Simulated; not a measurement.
# TePtSe monolayer, Janus: from the cell to its phonons, part 2 of 3

Task: relax TePtSe monolayer, Janus, then find its harmonic phonons.

DFT PBEsol, scalar-relativistic, plane waves, PAW.

So far. Step 4 (Tight relaxation): The largest force component left is 0.19 meV/Å, within the tolerances set.

### 5. Zone-centre response

The zone centre comes first: it holds the modes that light can see, as far as symmetry allows. The response to a homogeneous field gives the Born charges and the dielectric tensor, and its change with displacement the Raman tensors.

Input file input.yaml:

```yaml
crystal:
  lattice:
    - [3.8405922581, 0.0, 0.0]
    - [-1.9202961291, 3.3260504611, 0.0]
    - [0.0, 0.0, 30.0]
  atoms:
    - { symbol: Pt, position: [0.0, 0.0, 0.3336110262] }
    - { symbol: Se, position: [0.3333333333, 0.6666666667, 0.3760500327] }
    - { symbol: Te, position: [0.6666666667, 0.3333333333, 0.2870056078] }
  periodic: [true, true, false]
kpoints:
  mp_grid: { grid: [9, 9, 1] }
hamiltonian:
  xc: pbesol
scf:
  occupations: { method: fixed }
output:
  eigenvalues: true
phonons:
  method: dfpt
  dielectric: true
  raman: true
```

The run is started by

```
$ dft run input.yaml --threads 8 --pin off --max-ram 14336MiB --backend cpu --events-out ev --progress --plain --runs-dir out
```

Numbers of over 12 decimals in the logs are rounded to 6 here.

The program printed:

```text
Warning: phonons.dielectric: true without phonons.rigid_motions: the static dielectric tensor ε⁰ will be withheld (ε∞, Z* and the rows of modes are given); for a crystal or a slab, whose only rigid motions are the translations, set phonons.rigid_motions: translations
[...]
Crystal: 3 atoms, lattice volume = 383.220 Å³
Basis set: ecut = 420 eV, 7493 PW (Γ), exchange–correlation on 54×54×432 points (8 copies of the dense FFT grid, shifted against one another)
Bands: 30, of which v1, the nominal top of the filled ones, is band 25 counted from 1 (24 counted from 0)
Symmetry: 6 space group operations
k-points: 25 of 81 (irreducible under 2 space group operations, time reversal used)
[...]
SCF iter   1: F=—  HF=-24710.487771 eV  |F-HF|=—  |Δ(HF+E_count)|=         —  Δρ=1.98e-3  dr2=2.45e-2  ethr=1.77e-3  ⟨swp⟩=7.6  Hψ=3667  notcnv=0  defer=75
[...]
SCF iter  11: F=-24710.480870 eV  HF=-24710.480870 eV  |F-HF|=8.00e-11  |Δ(HF+E_count)|=  8.29e-10  Δρ=5.88e-8  dr2=3.83e-11  ethr=1.00e-12  ⟨swp⟩=29.9  Hψ=7636  notcnv=0
SCF 1 converged in 11 iterations: F = -24710.480870 eV  dr2 = 3.83e-11
[...]
NSCF: frozen V_eff on 2 k-points
DFPT response loops at Γ: preconditioner auto → none (the input reference at scf.mixing.eps_inf says where Resta's filter doesn't serve); β = 0.50; Broyden in place of MSR1
── the response to a field inside a basis, on 16×16×2 k-points: an SCF that follows is theirs, and a resumed run solves both again ──
Bands: 26, of which v1, the nominal top of the filled ones, is band 25 counted from 1 (24 counted from 0)
k-points: 136
[...]
Eigensolver: Dense (136 Hₖ)
SCF iter   1: F=—  HF=-24710.465834 eV  |F-HF|=—  |Δ(HF+E_count)|=         —  Δρ=9.83e-5  dr2=1.10e-5  ethr=1.00e-1
[...]
SCF iter   8: F=-24710.465837 eV  HF=-24710.465837 eV  |F-HF|=1.89e-10  |Δ(HF+E_count)|=   3.17e-9  Δρ=7.90e-8  dr2=3.67e-11  ethr=1.00e-12
SCF 1 converged in 8 iterations: F = -24710.465837 eV  dr2 = 3.67e-11
[...]
SCF converged after 11 iterations
Free energy (F): -24710.480870 eV
[...]
Internal energy: -24710.480870 eV  (E = F + TS)
E sigma→0 (E₀):  -24710.480870 eV
Fermi energy:    -5.243148 eV
[...]
--- Band table (eV; the first three rows and the last of 25) ---
  k-point 0: bands = [... 21 lower, -6.9556, -5.8394, -5.2431, -5.2431, -2.4358, -2.4358, -1.3501 (-1.3503°), -0.3730, ... 1 higher]
  k-point 1: bands = [... 21 lower, -7.2187, -5.7507, -5.4359, -5.3097, -3.3214, -2.6473, -0.9471 (-0.9477°), -0.0472, ... 1 higher]
  k-point 2: bands = [... 21 lower, -7.7125, -6.0685, -5.6657, -5.4486, -4.2164, -2.8795, -0.3552 (-0.3555°), -0.2657, ... 1 higher]
  k-point 24: bands = [... 21 lower, -7.9001, -7.1169, -6.8999, -5.7461, -4.1666, -3.3176, -0.0258 (-0.0258°), 0.7489, ... 1 higher]
  ° read free of the cell's end (the report's vacuum.weakly_bound_levels)
--- Phonons (Γ-DFPT): 6 representative perturbations + reference, on 25 of 81 k-points (Σ response iterations 26) ---
  k mesh reduced under 2 symmetry operations, with k and −k counted as one. Each operation leaves every solved perturbation unchanged. A smaller set is not considered because the run solves the response to a homogeneous field
  ASR residual: 7.911e-5 → 0.000e0 eV/Å²; symmetrization residual: 4.415e-5 eV/Å²
  ASR residual per site (eV/Å²): 7.91e-5 7.51e-5 5.91e-5
  Γ frequencies (cm⁻¹): 0.00 0.00 0.00 151.62 151.62 173.51 198.57 198.57 209.46
  ε∞ (high-frequency dielectric tensor):
        5.106674    -0.000000     0.000000
        0.000000     5.106674    -0.000000
        0.000000    -0.000000     1.172671
  α∞ (the layer's polarisability for a field applied outside it; Å, Gaussian; ε∞ is over the cell's 30.000 Å):
        9.803961    -0.000000     0.000000
        0.000000     9.803961    -0.000000
        0.000000    -0.000000     0.412222
  ε⁰ (static dielectric tensor): not given — the deck does not say what the cell's rigid motions are, and on a molecule in a box or a wire the rigid rotations would enter the sum over the modes at Γ. For a crystal or a slab, whose only rigid motions are the translations, set phonons.rigid_motions: translations.
  Born effective charges Z* (e; rows j = field, columns β = displacement):
    site 0:
         1.80161    0.00000    0.00000
         0.00000    1.80161   -0.00000
         0.00000   -0.00000   -0.04405
    site 1:
        -1.69510   -0.00000   -0.00000
        -0.00000   -1.69510    0.00000
        -0.00000    0.00000    0.01152
    site 2:
        -0.10650   -0.00000   -0.00000
        -0.00000   -0.10650    0.00000
        -0.00000    0.00000    0.03254
  Z* charge neutrality: 1.578e-3 e pre-enforcement
  solved inside a basis spanned on kpoints, on 16×16×2 k-points transformed towards the longest dipole: ε∞ is read to err by 2.0e-2, Z* by 2.0e-2 e (field_mesh: kpoints solves on kpoints); Z* is corrected for what the basis lacks
  Raman tensors (in the event stream and the table raman_tensors.tsv): an entry may err by 2.0e1 Å², one of the second-order susceptibility by 1.0e1 pm/V (basis, points and sum rule); their sum over the sites missed zero by 1.153e-3 Å² ahead of its enforcement
  optical modes at Γ without the LO–TO term, one row a degenerate level:
      ω (cm⁻¹)  modes    IR ((D/Å)²/amu)  static Raman (Å⁴/amu)  depolarisation
        151.62      2             0.5209              2697.2621           0.750
        173.51      1             0.0002                96.8751           0.104
        198.57      2             1.9298                 3.0128           0.750
        209.46      1             0.0003              2992.2399           0.127
```

The job ended after 12 min (8 threads of Arm Neoverse V2, shared host; peak memory 4.1 GiB; 88 min of CPU time).

Numbers from this step:

- sum-rule residual before enforcement: 7.91e-5 eV/Å²
- miss of the charge sum rule: 0.001578 e
- estimated error of the dielectric tensor: 0.01964
- estimated error of the Born charges: 0.02012 e
- point group: 3m
- highest optical mode at the zone centre (no LO-TO term): 209.5 cm⁻¹
- lowest optical zone-centre mode: 151.6 cm⁻¹
- largest Born charge (third of the trace): 1.186 e

Without the LO-TO term. Patterns of degenerate modes are one choice out of their space. The modes at Γ (shares of kinetic energy by element, %):

| mode | frequency (cm⁻¹) | symmetry | Pt % | Se % | Te % |
| --- | --- | --- | --- | --- | --- |
| 1 | 0.0 | acoustic | 49 | 20 | 32 |
| 2 | 0.0 | acoustic | 49 | 20 | 32 |
| 3 | 0.0 | acoustic | 49 | 20 | 32 |
| 4 | 151.6 | E | 2 | 47 | 51 |
| 5 | 151.6 | E | 2 | 47 | 51 |
| 6 | 173.5 | A1 | 10 | 26 | 63 |
| 7 | 198.6 | E | 49 | 33 | 17 |
| 8 | 198.6 | E | 49 | 33 | 17 |
| 9 | 209.5 | A1 | 41 | 54 | 5 |

Displacements in mode 5 (151.6 cm⁻¹), the largest set to 1:
```
Pt1 -0.13 -0.02  0.00
Se2 -1.00 -0.16  0.00
Te3  0.82  0.13  0.00
```

Displacements in mode 8 (198.6 cm⁻¹), the largest set to 1:
```
Pt1  0.78  0.00  0.00
Se2 -1.00  0.00  0.00
Te3 -0.57  0.00  0.00
```

High-frequency dielectric tensor, averaged over the cell of height 30.0 Å or as lengthened by the program, vacuum included. Tensor:

```
       x      y      z
x  5.107      0      0
y      0  5.107      0
z      0      0  1.173
```

Born charge (rows field, columns displacement) (e), principal values of the symmetric part by kind of site:

| atom | atoms with these values | low | middle | high | mean |
| --- | --- | --- | --- | --- | --- |
| Pt1 | 1 | -0.04 | 1.80 | 1.80 | 1.19 |
| Se2 | 1 | -1.70 | -1.70 | 0.01 | -1.13 |
| Te3 | 1 | -0.11 | -0.11 | 0.03 | -0.06 |

In full for Pt1:

```
 1.80  0.00  0.00
 0.00  1.80  0.00
 0.00  0.00 -0.04
```

Transverse modes. Infrared lines, with heights relative to the strongest:

| position (cm⁻¹) | label | relative intensity |
| --- | --- | --- |
| 152 | E | 27 |
| 174 | A1 | 0.0 |
| 199 | E | 100 |
| 210 | A1 | 0.0 |

Activity x (w_L - w)^4 (n + 1)/w, 532 nm, 300 K; the tensors are static ones, while 532 nm light lies above the computed direct gap, where resonance would change the heights. Raman lines, with heights relative to the strongest:

```
position (cm⁻¹)  label  relative intensity
            152      E                 100
            174     A1                 2.9
            199      E                 0.1
            210     A1                  65
```

Before it was imposed, the acoustic sum rule was missed by 7.9e-5 eV/Å² and the charge sum rule by 0.0016 e. Small misses are needed for a sound result but don't prove that mesh and cutoff are converged. The lowest optical mode is real, 152 cm⁻¹.

[end of part 2 of 3]

[Logs are printed without paths, hosts, clocks, repeated set-up lines and the standing remarks that a program may print on its own settings, such as how far it seeks lower states.]

[Hosts, paths, dates, database ids (printed as entryN), source tags and the programs' standing remarks are cut or masked in the printed files.]
